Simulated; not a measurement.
# Calculated records

ZrCdS3 (model cell, started as cubic perovskite with Zr in the octahedra): relaxing the cell for a phonon run. The structure is cubic, space group Pm-3m (No. 221). Conventional cell: a = 4.920 Å, b = 4.920 Å, c = 4.920 Å, α = 90.00°, β = 90.00°, γ = 90.00°. Nearest to Cd lie 12 S at 3.48 Å. Nearest to Zr lie 6 S at 2.46 Å. S has 2 Zr at 2.46 Å nearest. Farther neighbours and most contacts between anions are not listed. The calculation used DFT PBEsol, scalar-relativistic, plane waves, PAW; PAW set soft_1, with cutoff 420 eV, 8×8×8 k-mesh, Methfessel-Paxton occupations, smearing width 0.2 eV, PAW set soft 1 in one of its runs. The space group after relaxation (within 0.01 Å) is Pm-3m. The lattice constant a is 4.920 Å and the lattice constant b is 4.920 Å. The lattice constant c is 4.920 Å and the volume per atom is 23.8 Å³. It took 3 runs, 8.9 s in all on 8 threads of AMD EPYC 7B13 (Zen 3), shared host (the runs of this entry). The forces vanish by symmetry and the pressure is 0.002 GPa, within the tolerances set. The cell now holds 23.83 Å³/atom. The relaxation keeps the symmetry of its start, so it says nothing on stability against lower symmetry. The structure was built from a prototype and need not be the compound's stable phase. The PAW files were made for PBE and serve the other functionals too. The starting cell was built on a prototype and not taken from a measurement, so the phase need not exist.

[Hosts, paths, dates, database ids (printed as entryN), source tags and the programs' standing remarks are cut or masked in the printed files.]
